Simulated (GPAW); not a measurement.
# 1T-SrI2 monolayer: dipole along the normal against field, fitted and tested on a withheld row

System: 1T-SrI2 monolayer, 2 I and 1 Sr in the cell. Cell as run: a = 4.846, b = 4.846, c = 17.579 Å, angles 90.0, 90.0, 120.0°, 3 atoms. From the study “Screening of a field by 1T-SrI2 monolayer”.

Method: GPAW, PAW setups; layer in a repeated cell with vacuum, relaxation of atoms and in-plane cell; induced dipole against applied field (GPAW 26.7.0). Settings shared by all rows: cutoff 400 eV. The levels nearest the Fermi level on the mesh lie 4.39 eV apart, so the slab is gapped there: the smearing puts the Fermi level inside the gap, and from either face the ionisation energy is the work function plus 2.4 eV. Both are Kohn-Sham levels on the mesh, and semilocal gaps are too small, so the affinity tends to come out too large and the ionisation energy too small. The layer's cell and atoms come from the relaxation; spin-orbit coupling and temperature are left out.

The table, with one value held back:

| field (V/Å) | dipole along the normal (e·Å) |
| --- | --- |
| -0.2 | -0.1107 |
| -0.1 | ? |
| -0.05 | -0.0277 |
| 0 | 0.0006 |
| 0.05 | 0.0277 |
| 0.1 | 0.0553 |
| 0.2 | 0.1107 |
| 0.3 | 0.1660 |

**Question.** Fit the rows given and predict the dipole along the normal at field = -0.1 V/Å.

**Law.** In a weak field the induced dipole is proportional to the field, so the points should lie on a straight line whose intercept is the permanent dipole. In symbols, p = c0 + c1 F, with dipole along the normal in e·Å.

**Fit.** Least squares on 7 rows: the means are 0.0571429 for F and 0.0317 for the value; the sums about the means are Sxx = 0.162143 and Sxy = 0.0897. So c1 = Sxy/Sxx = 0.553216 and c0 = 0.0317 − c1 × 0.0571429 = 8.7665e-5.

| field (V/Å) | computed | fit | computed − fit |
| --- | --- | --- | --- |
| -0.2 | -0.1107 | -0.11056 | -0.00014 |
| -0.05 | -0.0277 | -0.02757 | -0.00013 |
| 0 | 0.0006 | 0.00009 | 0.00051 |
| 0.05 | 0.0277 | 0.02775 | -0.00005 |
| 0.1 | 0.0553 | 0.05541 | -0.00011 |
| 0.2 | 0.1107 | 0.11073 | -0.00003 |
| 0.3 | 0.1660 | 0.16605 | -0.00005 |

The slope, 0.553 e Å²/V, is the response of the cell; times 14.40 eV Å it is a polarisability volume α of 7.97 Å³. Over the cell's area of 20.34 Å², 4πα/A = 4.92 Å, which in a slab model is d (1 − 1/ε).

**Prediction.** At field = -0.1 V/Å the law predicts -0.05523 e·Å. The computed value is -0.0553 e·Å, within one unit of its last digit of the prediction. The row lies between fitted rows, so this is an interpolation. The miss is of the size of the rounding of the printed values.

Wall times in the study that this comes from, which may hold more runs than are used here (GPAW, whole script, PBE, SrI2, 3 atoms, k-mesh 9×9, cutoff 400 eV): 8 runs, 45 s to 2 min each, on 1 thread of Intel Xeon Platinum 8259CL at 2.50GHz (Skylake/Cascade Lake), shared host.

[Hosts, paths, dates, database ids (printed as entryN), source tags and the programs' standing remarks are cut or masked in the printed files.]
